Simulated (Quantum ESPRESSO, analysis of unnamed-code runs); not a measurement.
**NaCl (Fm-3m):H_Cl (0), modes by finite differences (Quantum ESPRESSO)**

Aim: the highest vibrational modes at H_Cl in NaCl (Fm-3m), charge 0, from forces under small displacements. Model: a cell of 64 host atoms with 1 Cl taken out and 1 H put in.

Method: Quantum ESPRESSO plane-wave DFT, PBEsol, GBRV 1.5 PBEsol potentials; relaxation and finite-displacement force constants of a defect supercell, in Quantum ESPRESSO 7.5.

## (1) Set-up

The cell holds 64 atoms: 32 Na, 31 Cl and 1 H. Cell: a = 11.216 Å, b = 11.216 Å, c = 11.216 Å, α = 90.0°, β = 90.0°, γ = 90.0°. It derives from NaCl. Nearest the centre at fractional (0.250, 0.500, 0.500): H31 at 0.01 Å, Na12 at 2.79 Å, Na27 at 2.80 Å, Na57 at 2.80 Å, Na19 at 2.81 Å, Na28 at 2.81 Å, Na25 at 2.81 Å, Cl53 at 3.93 Å.

The host's cell was relaxed beforehand at this level; the supercell's shortest repeat is 11.2 Å, and it is sampled at the zone centre.

## (2) Relaxation

Harmonic modes want a structure without forces; the start is slightly displaced and has no symmetry.

Contents of pw.in:

```
&CONTROL
  calculation = 'relax'
  prefix = 'pwscf'
  outdir = './tmp'
  pseudo_dir = './pseudo'
  tprnfor = .true.
  disk_io = 'low'
  nstep = 90
  forc_conv_thr = 0.00047
  etot_conv_thr = 0.0001
/
&SYSTEM
  ibrav = 0
  nat = 64
  ntyp = 3
  ecutwfc = 45
  ecutrho = 360
  nbnd = 261
  occupations = 'smearing'
  smearing = 'fd'
  degauss = 0.00073499
  nosym = .true.
/
&ELECTRONS
  conv_thr = 6d-08
  electron_maxstep = 100
  mixing_beta = 0.5
/
&IONS
  ion_dynamics = 'bfgs'
/
ATOMIC_SPECIES
Na    22.9898 na_pbesol_v1.5.uspp.F.UPF
Cl    35.4500 cl_pbesol_v1.4.uspp.F.UPF
H      1.0080 h_pbesol_v1.4.uspp.F.UPF
CELL_PARAMETERS angstrom
  11.2163930115    0.0000000000    0.0000000000
   0.0000000000   11.2163930115    0.0000000000
   0.0000000000    0.0000000000   11.2163930115
ATOMIC_POSITIONS crystal
Na     0.0000016451    0.0003995209   -0.0003666123
Na    -0.0011910137    0.2493919559    0.2486738430
Na     0.2500804317    0.0017923078    0.2493417583
Na     0.2491702213    0.2506550796    0.0004772751
Cl     0.0001409735   -0.0012443413    0.2499608807
Cl     0.0009298487    0.2482023438   -0.0006119825
Cl     0.2474574410   -0.0017245353   -0.0024630044
Cl     0.2496856060    0.2483050079    0.2503627695
Na     0.0002096277   -0.0002499880    0.4966342660
Na    -0.0007204093    0.2499351383    0.7501515313
Na     0.2479537061   -0.0006389130    0.7486913987
Na     0.2489183191    0.2514187698    0.4989200610
Cl    -0.0000434922    0.0011827196    0.7492195346
Cl    -0.0001493822    0.2501477268    0.5000852972
Cl     0.2483616982    0.0001018245    0.5018171930
Cl     0.2479309596    0.2511492768    0.7501596155
Na    -0.0008578565    0.5026752137    0.0010193915
Na    -0.0016038430    0.7500996527    0.2507712233
Na     0.2497475363    0.5009132752    0.2499110445
Na     0.2508923291    0.7519237770   -0.0009035823
Cl     0.0002716630    0.4993804057    0.2501701997
Cl    -0.0015876689    0.7492252836   -0.0002623784
Cl     0.2512019424    0.5015315378   -0.0017699912
Cl     0.2489373023    0.7508651223    0.2473354806
Na    -0.0006194102    0.4998698954    0.5016810417
Na     0.0009219594    0.7495624082    0.7495070930
Na     0.2496654066    0.5020374590    0.7494275901
Na     0.2495938796    0.7504715273    0.4998384903
Cl    -0.0002638338    0.4985101265    0.7499845920
Cl    -0.0005932137    0.7515594957    0.5008733937
H      0.2499677121    0.5008938449    0.4995454828
Cl     0.2514070384    0.7499927790    0.7507801737
Na     0.4982736519    0.0004636250   -0.0022576832
Na     0.4972780970    0.2495928144    0.2487965013
Na     0.7502193924    0.0030019766    0.2488877130
Na     0.7491655826    0.2502746925    0.0006593206
Cl     0.4997640872   -0.0002753965    0.2509394236
Cl     0.5006952872    0.2486176360   -0.0001058914
Cl     0.7500471901   -0.0014101921    0.0003474902
Cl     0.7488526305    0.2512999723    0.2502577646
Na     0.5001194321   -0.0007903990    0.4998413797
Na     0.4973283573    0.2484869368    0.7504852359
Na     0.7471534070    0.0011321936    0.7476648957
Na     0.7510120078    0.2488692929    0.5010417668
Cl     0.5001751248   -0.0020552529    0.7516705220
Cl     0.5019280358    0.2499119972    0.4996336840
Cl     0.7497862054   -0.0013040988    0.5014691712
Cl     0.7492739752    0.2499315416    0.7489391023
Na     0.4991627347    0.4982912620    0.0016811144
Na     0.4997939343    0.7512917543    0.2500178194
Na     0.7490713545    0.4995631146    0.2492507872
Na     0.7500106439    0.7494981450   -0.0004010938
Cl     0.4981563930    0.4989209821    0.2522120180
Cl     0.4991023408    0.7485903305    0.0004511161
Cl     0.7518819850    0.4980554921   -0.0002788622
Cl     0.7491547382    0.7476449388    0.2509828383
Na     0.4999686478    0.5000955412    0.4989939126
Na     0.5006081957    0.7492787824    0.7498088915
Na     0.7485178915    0.4983736713    0.7517860446
Na     0.7493218345    0.7503900724    0.4999548111
Cl     0.4994100440    0.4993206894    0.7508426273
Cl     0.4995963039    0.7497974701    0.5000297175
Cl     0.7515733779    0.5009100666    0.5005116622
Cl     0.7492463200    0.7481518541    0.7512698333
K_POINTS gamma
```

Run with:

```console
$ OMP_NUM_THREADS=1 mpirun -n 4 pw.x -in pw.in > pw.out
```

What it wrote:

```text
[shortened: banners, details of potentials and solvers, and blank lines are left out]
     gamma-point specific algorithms are used
     one sub-group per band group will be used
     scalapack distributed-memory algorithm (size of sub-group:  2*  2 procs)
     bravais-lattice index     =            0
     lattice parameter (alat)  =      21.1959  a.u.
     unit-cell volume          =    9522.6156 (a.u.)^3
     number of atoms/cell      =           64
     number of atomic types    =            3
     number of electrons       =       506.00
     number of Kohn-Sham states=          261
     kinetic-energy cutoff     =      45.0000  Ry
     charge density cutoff     =     360.0000  Ry
     scf convergence threshold =      6.0E-08
     mixing beta               =       0.5000
     number of iterations used =            8  plain     mixing
     energy convergence thresh.=      1.0E-04
     force convergence thresh. =      4.7E-04
     Exchange-correlation= SLA  PW   PSX  PSC
                           (   1   4  10   8   0   0   0)
     nstep                     =           90
     crystal axes: (cart. coord. in units of alat)
               a(1) = (   1.000000   0.000000   0.000000 )
               a(2) = (   0.000000   1.000000   0.000000 )
               a(3) = (   0.000000   0.000000   1.000000 )
     PseudoPot. # 1 for Na read from file:
     na_pbesol_v1.5.uspp.F.UPF
     Pseudo is Ultrasoft, Zval =  9.0
[...]
PseudoPot. # 2 for Cl read from file:
     cl_pbesol_v1.4.uspp.F.UPF
     Pseudo is Ultrasoft + core correction, Zval =  7.0
[...]
PseudoPot. # 3 for H  read from file:
     h_pbesol_v1.4.uspp.F.UPF
     Pseudo is Ultrasoft, Zval =  1.0
     atomic species   valence    mass     pseudopotential
     Na                9.00    22.98980     Na( 1.00)
     Cl                7.00    35.45000     Cl( 1.00)
     H                 1.00     1.00800     H ( 1.00)
     No symmetry found
     site n.     atom                  positions (alat units)
         1        Na     tau(   1) = (   0.0000016   0.0003995  -0.0003666  )
         2        Na     tau(   2) = (  -0.0011910   0.2493920   0.2486738  )
         3        Na     tau(   3) = (   0.2500804   0.0017923   0.2493418  )
         4        Na     tau(   4) = (   0.2491702   0.2506551   0.0004773  )
[...]
number of k points=     1  Fermi-Dirac smearing, width (Ry)=  0.0007
                       cart. coord. in units 2pi/alat
        k(    1) = (   0.0000000   0.0000000   0.0000000), wk =   2.0000000
     Dense  grid:   548959 G-vectors     FFT dimensions: ( 135, 135, 135)
     Smooth grid:   193980 G-vectors     FFT dimensions: (  96,  96,  96)
     starting charge     505.7940, renormalised to     506.0000
     Self-consistent Calculation
     iteration #  1     ecut=    45.00 Ry     beta= 0.50
     total energy              =   -4083.59690182 Ry
     estimated scf accuracy    <       1.45693788 Ry
     iteration #  2     ecut=    45.00 Ry     beta= 0.50
     total energy              =   -4083.91163182 Ry
     estimated scf accuracy    <       0.06990996 Ry
     iteration #  3     ecut=    45.00 Ry     beta= 0.50
     c_bands:  1 eigenvalues not converged
     total energy              =   -4083.91991580 Ry
     estimated scf accuracy    <       0.01599049 Ry
[...]
estimated scf accuracy    <       0.00000870 Ry
     iteration #  7     ecut=    45.00 Ry     beta= 0.50
     total energy              =   -4083.92235751 Ry
     estimated scf accuracy    <       0.00000062 Ry
     iteration #  8     ecut=    45.00 Ry     beta= 0.50
     total energy              =   -4083.92235770 Ry
     estimated scf accuracy    <       0.00000052 Ry
     iteration #  9     ecut=    45.00 Ry     beta= 0.50
     End of self-consistent calculation
          k = 0.0000 0.0000 0.0000 ( 24251 PWs)   bands (ev):
   -47.6985 -47.6869 -47.6844 -47.6829 -47.6778 -47.6773 -47.6769 -47.6762
   -47.6742 -47.6711 -47.6703 -47.6697 -47.6682 -47.6520 -47.6482 -47.6481
   -47.6432 -47.6427 -47.6392 -47.6366 -47.6342 -47.6339 -47.6251 -47.6241
   -47.6228 -47.6194 -47.6190 -47.6186 -47.6178 -47.6070 -47.5957 -47.5930
[...]
the Fermi energy is     4.6621 ev
!    total energy              =   -4083.92235794 Ry
     estimated scf accuracy    <       0.00000001 Ry
     smearing contrib. (-TS)   =       0.00000000 Ry
     internal energy E=F+TS    =   -4083.92235794 Ry
     The total energy is F=E-TS. E is the sum of the following terms:
     one-electron contribution =   -2619.31423443 Ry
     hartree contribution      =    1451.65220420 Ry
     xc contribution           =    -744.81312587 Ry
     ewald contribution        =   -2171.44720184 Ry
     convergence has been achieved in   9 iterations
     Forces acting on atoms (cartesian axes, Ry/au):
     atom    1 type  1   force =    -0.00110368   -0.00131200   -0.00097707
     atom    2 type  1   force =     0.00025002    0.00062234    0.00080571
     atom    3 type  1   force =    -0.00021547   -0.00246193    0.00022647
     atom    4 type  1   force =     0.00008689   -0.00015547   -0.00129176
[...]
Total force =     0.026069     Total SCF correction =     0.000239
     BFGS Geometry Optimization
     Energy error            =      6.8E-04 Ry
     Gradient error          =      8.3E-03 Ry/Bohr
     number of scf cycles    =   1
     number of bfgs steps    =   0
     energy             new  =   -4083.9223579393 Ry
     new trust radius        =       0.0082706611 bohr
     new conv_thr            =       0.0000000600 Ry
ATOMIC_POSITIONS (crystal)
Na              -0.0000504251        0.0003376221       -0.0004127094
Na              -0.0011792182        0.2494213171        0.2487118555
Na               0.2500702658        0.0016761569        0.2493524431
Na               0.2491743206        0.2506477445        0.0004163311
[...]
Self-consistent Calculation
[...]
k = 0.0000 0.0000 0.0000 ( 24251 PWs)   bands (ev):
[...]
the Fermi energy is     4.6705 ev
!    total energy              =   -4083.93021021 Ry
[...]
convergence has been achieved in   7 iterations
     Forces acting on atoms (cartesian axes, Ry/au):
[...]
Total force =     0.003490     Total SCF correction =     0.000049
[...]
number of scf cycles    =  12
     number of bfgs steps    =  11
     energy             old  =   -4083.9299641138 Ry
     energy             new  =   -4083.9302102136 Ry
     CASE: energy            _new < energy            _old
     new trust radius        =       0.0128860522 bohr
[...]
ATOMIC_POSITIONS (crystal)
[...]
Self-consistent Calculation
     iteration #  1     ecut=    45.00 Ry     beta= 0.50
     total energy              =   -4083.93026308 Ry
     estimated scf accuracy    <       0.00007644 Ry
     iteration #  2     ecut=    45.00 Ry     beta= 0.50
     total energy              =   -4083.93029020 Ry
     estimated scf accuracy    <       0.00000669 Ry
     iteration #  3     ecut=    45.00 Ry     beta= 0.50
     total energy              =   -4083.93029236 Ry
     estimated scf accuracy    <       0.00000089 Ry
[...]
estimated scf accuracy    <       0.00000036 Ry
     iteration #  5     ecut=    45.00 Ry     beta= 0.50
     total energy              =   -4083.93029314 Ry
     estimated scf accuracy    <          9.0E-09 Ry
     iteration #  6     ecut=    45.00 Ry     beta= 0.50
     total energy              =   -4083.93029317 Ry
     estimated scf accuracy    <          2.1E-09 Ry
     iteration #  7     ecut=    45.00 Ry     beta= 0.50
     End of self-consistent calculation
          k = 0.0000 0.0000 0.0000 ( 24251 PWs)   bands (ev):
   -47.6907 -47.6894 -47.6890 -47.6884 -47.6880 -47.6869 -47.6576 -47.6536
   -47.6497 -47.6497 -47.6460 -47.6458 -47.6425 -47.6422 -47.6418 -47.6406
   -47.6406 -47.6402 -47.6397 -47.6391 -47.6382 -47.6379 -47.6379 -47.6378
   -47.6376 -47.6373 -47.6365 -47.6361 -47.6359 -47.6357 -47.6348 -47.6332
[...]
the Fermi energy is     4.6709 ev
!    total energy              =   -4083.93029318 Ry
     estimated scf accuracy    <          2.0E-10 Ry
     smearing contrib. (-TS)   =       0.00000000 Ry
     internal energy E=F+TS    =   -4083.93029318 Ry
     The total energy is F=E-TS. E is the sum of the following terms:
     one-electron contribution =   -2610.28272680 Ry
     hartree contribution      =    1447.20954207 Ry
     xc contribution           =    -744.79423620 Ry
     ewald contribution        =   -2176.06287225 Ry
     convergence has been achieved in   7 iterations
     Forces acting on atoms (cartesian axes, Ry/au):
     atom    1 type  1   force =     0.00027368    0.00008342   -0.00010812
     atom    2 type  1   force =    -0.00006277    0.00022526    0.00005963
     atom    3 type  1   force =     0.00001072   -0.00001672    0.00015137
     atom    4 type  1   force =    -0.00023282    0.00018235   -0.00012592
[...]
Total force =     0.002030     Total SCF correction =     0.000059
     Energy error            =      8.3E-05 Ry
     Gradient error          =      4.0E-04 Ry/Bohr
     bfgs converged in  13 scf cycles and  12 bfgs steps
     (criteria: energy <  1.0E-04 Ry, force <  4.7E-04 Ry/Bohr)
     End of BFGS Geometry Optimization
     Final energy             =   -4083.9302931788 Ry
Begin final coordinates
ATOMIC_POSITIONS (crystal)
Na              -0.0006845390       -0.0001551910       -0.0004640347
Na              -0.0006895628        0.2496726452        0.2496281008
Na               0.2494204616        0.0002296151        0.2508606293
Na               0.2496369766        0.2515518591       -0.0002199489
[...]
End final coordinates
   JOB DONE.
```

The job ended after 12 min (4 MPI ranks of Arm Neoverse V2, shared host; peak memory 3.2 GiB).

Relaxation path:

```
step  energy less that of the first step (eV)
   0                                   0.0000
   1                                  -0.0090
   2                                  -0.0183
   3                                  -0.0311
   4                                  -0.0480
   5                                  -0.0684
   6                                  -0.0886
   7                                  -0.0981
   8                                  -0.0992
   9                                  -0.1007
  10                                  -0.1035
  11                                  -0.1068
  12                                  -0.1080
```

The atoms that moved most (Å):

```
atom      dx      dy      dz  length
Na25   0.123   0.002  -0.018   0.125
Na28   0.002  -0.121  -0.003   0.121
Na19  -0.002  -0.008   0.117   0.117
Na27   0.000  -0.021  -0.115   0.117
Na57  -0.115  -0.004   0.014   0.116
Na12   0.010   0.109   0.007   0.109
Cl24   0.006  -0.022   0.043   0.049
Cl46  -0.042   0.016   0.005   0.045
```

From the first step to the last the energy fell by 0.108 eV, and the largest move was 0.12 Å (Na25).

## (3) Displaced atoms

Forces at +u and −u give one row of force constants by a central difference; the threshold is tighter, since small differences of forces are read.

7 atoms, the light atom and those nearest to it (Na12, Na19, Na25, Na27, Na28, H31 and Na57) are moved by ±0.015 Å along x, y and z, one at a time: 42 runs. The first:

Contents of pw.in:

```
&CONTROL
  calculation = 'scf'
  prefix = 'pwscf'
  outdir = './tmp'
  pseudo_dir = './pseudo'
  tprnfor = .true.
  disk_io = 'low'
/
&SYSTEM
  ibrav = 0
  nat = 64
  ntyp = 3
  ecutwfc = 45
  ecutrho = 360
  nbnd = 261
  occupations = 'smearing'
  smearing = 'fd'
  degauss = 0.00073499
  nosym = .true.
/
&ELECTRONS
  conv_thr = 1d-09
  electron_maxstep = 100
  mixing_beta = 0.5
  startingpot = 'file'
  startingwfc = 'file'
/
ATOMIC_SPECIES
Na    22.9898 na_pbesol_v1.5.uspp.F.UPF
Cl    35.4500 cl_pbesol_v1.4.uspp.F.UPF
H      1.0080 h_pbesol_v1.4.uspp.F.UPF
CELL_PARAMETERS angstrom
  11.2163930115    0.0000000000    0.0000000000
   0.0000000000   11.2163930115    0.0000000000
   0.0000000000    0.0000000000   11.2163930115
ATOMIC_POSITIONS crystal
Na    -0.0006845390   -0.0001551910   -0.0004640347
Na    -0.0006895628    0.2496726452    0.2496281008
[... 9 atom lines left out ...]
Na     0.2511806256    0.2611153720    0.4995631944
[... 6 atom lines left out ...]
Na     0.2495601796    0.5002197147    0.2603348007
[... 5 atom lines left out ...]
Na     0.0103630693    0.5000671747    0.5000784292
[... 1 atom line left out ...]
Na     0.2496254926    0.5001594486    0.7391693262
Na     0.2498062467    0.7397016980    0.4995442585
[... 2 atom lines left out ...]
H      0.2496100164    0.5003845878    0.4999761931
[... 32 atom lines left out ...]
Cl     0.7497935278    0.7496754930    0.7501416862
K_POINTS gamma
```

What it wrote:

```text
[shortened: banners, details of potentials and solvers, and blank lines are left out]
[banner, memory and clock lines left out]
     gamma-point specific algorithms are used
     one sub-group per band group will be used
     bravais-lattice index     =            0
     lattice parameter (alat)  =      21.1959  a.u.
     unit-cell volume          =    9522.6156 (a.u.)^3
     number of atoms/cell      =           64
     number of atomic types    =            3
     number of electrons       =       506.00
     number of Kohn-Sham states=          261
     kinetic-energy cutoff     =      45.0000  Ry
     charge density cutoff     =     360.0000  Ry
     scf convergence threshold =      1.0E-09
     mixing beta               =       0.5000
     number of iterations used =            8  plain     mixing
     Exchange-correlation= SLA  PW   PSX  PSC
                           (   1   4  10   8   0   0   0)
     crystal axes: (cart. coord. in units of alat)
[...]
The initial density is read from file :
     ./tmp/pwscf.save/charge-density
     Self-consistent Calculation
     iteration #  1     ecut=    45.00 Ry     beta= 0.50
     total energy              =   -4083.93203448 Ry
     estimated scf accuracy    <       0.07292560 Ry
     iteration #  2     ecut=    45.00 Ry     beta= 0.50
[...]
total energy              =   -4083.93026716 Ry
     estimated scf accuracy    <          1.1E-09 Ry
     iteration # 10     ecut=    45.00 Ry     beta= 0.50
[...]
k = 0.0000 0.0000 0.0000 ( 24251 PWs)   bands (ev):
   -47.6912 -47.6906 -47.6893 -47.6890 -47.6883 -47.6838 -47.6605 -47.6526
[...]
the Fermi energy is     4.6709 ev
!    total energy              =   -4083.93026716 Ry
     estimated scf accuracy    <          5.7E-11 Ry
[...]
convergence has been achieved in  10 iterations
     Forces acting on atoms (cartesian axes, Ry/au):
     atom    1 type  1   force =     0.00027394    0.00008206   -0.00010643
[...]
Total force =     0.002693     Total SCF correction =     0.000031
```

Run time: 71 s. Hardware: 4 MPI ranks; peak memory 2.9 GiB.

Force on H31 when it is itself moved (eV/Å):

```
move       Fx       Fy       Fz
  −x   0.0131  -0.0046  -0.0006
  +x  -0.0146  -0.0046  -0.0006
  −y  -0.0008   0.0094  -0.0006
  +y  -0.0008  -0.0185  -0.0006
  −z  -0.0008  -0.0046   0.0133
  +z  -0.0008  -0.0046  -0.0145
```

The 42 runs took 45 min together.

## (4) The modes

The force constants among the moved atoms are symmetrised, corrected on the diagonal by the sum over all atoms, weighted by the masses and diagonalised.

Frequencies (cm⁻¹): 77, 77, 77, 95, 96, 148, 148, 148, 157, 160, 161, 161, 161, 161, 161, 180, 181, 181, 504, 505, 506.

The highest, neighbours within 1.3 cm⁻¹ together:

```
mode (cm⁻¹)  modes   mostly on  share
        505      3         H31   0.98
        181      3  6 Na atoms   1.00
        161      6  6 Na atoms   0.99
```

With one mass changed (modes that lie mostly on that atom and can be followed):

```
atom  new mass (u)  mode (cm⁻¹)  with the new mass (cm⁻¹)  old over new
 H31         2.014          506                       362         1.398
 H31         2.014          505                       361         1.398
 H31         2.014          504                       360         1.398
```

## (5) Results

```yaml
atoms_displaced: 7
highest_modes: 505 (3 modes), 181 (3 modes), 161 (6 modes) cm⁻¹
highest_mode_lies_on: H31, share 0.98
```

What this shows: The highest mode lies at 505 cm⁻¹, with a share of 0.98 on H31. In the relaxed cell the nearest neighbours of H31 are Na27 at 2.68 Å, Na25 at 2.68 Å and Na12 at 2.68 Å. Whether the electrons beyond those of H⁺ bind to the hydrogen or fill the cell's lowest conduction state wasn't tested here. A mass of 2.01 u on H31 moves the 506 cm⁻¹ mode to 362 cm⁻¹, a ratio of 1.398 against 1.414 for the atom alone on a fixed wall. The host's spectrum isn't part of this session; modes inside it are discrete here only because the other atoms are held. The runs told in this session's steps took 57 min of wall time together, on 4 MPI ranks. Limits: harmonic modes at zero temperature, one cell at the zone centre, and PBEsol's own bond lengths, which move frequencies by a few per cent; hydrogen in a bridge or a short hydrogen bond is strongly anharmonic, and modes on the outer displaced atoms depend on the cut.

[Logs are printed without paths, hosts, clocks, repeated set-up lines and the standing remarks that a program may print on its own settings, such as how far it seeks lower states.]

[Hosts, paths, dates, database ids (printed as entryN), source tags and the programs' standing remarks are cut or masked in the printed files.]
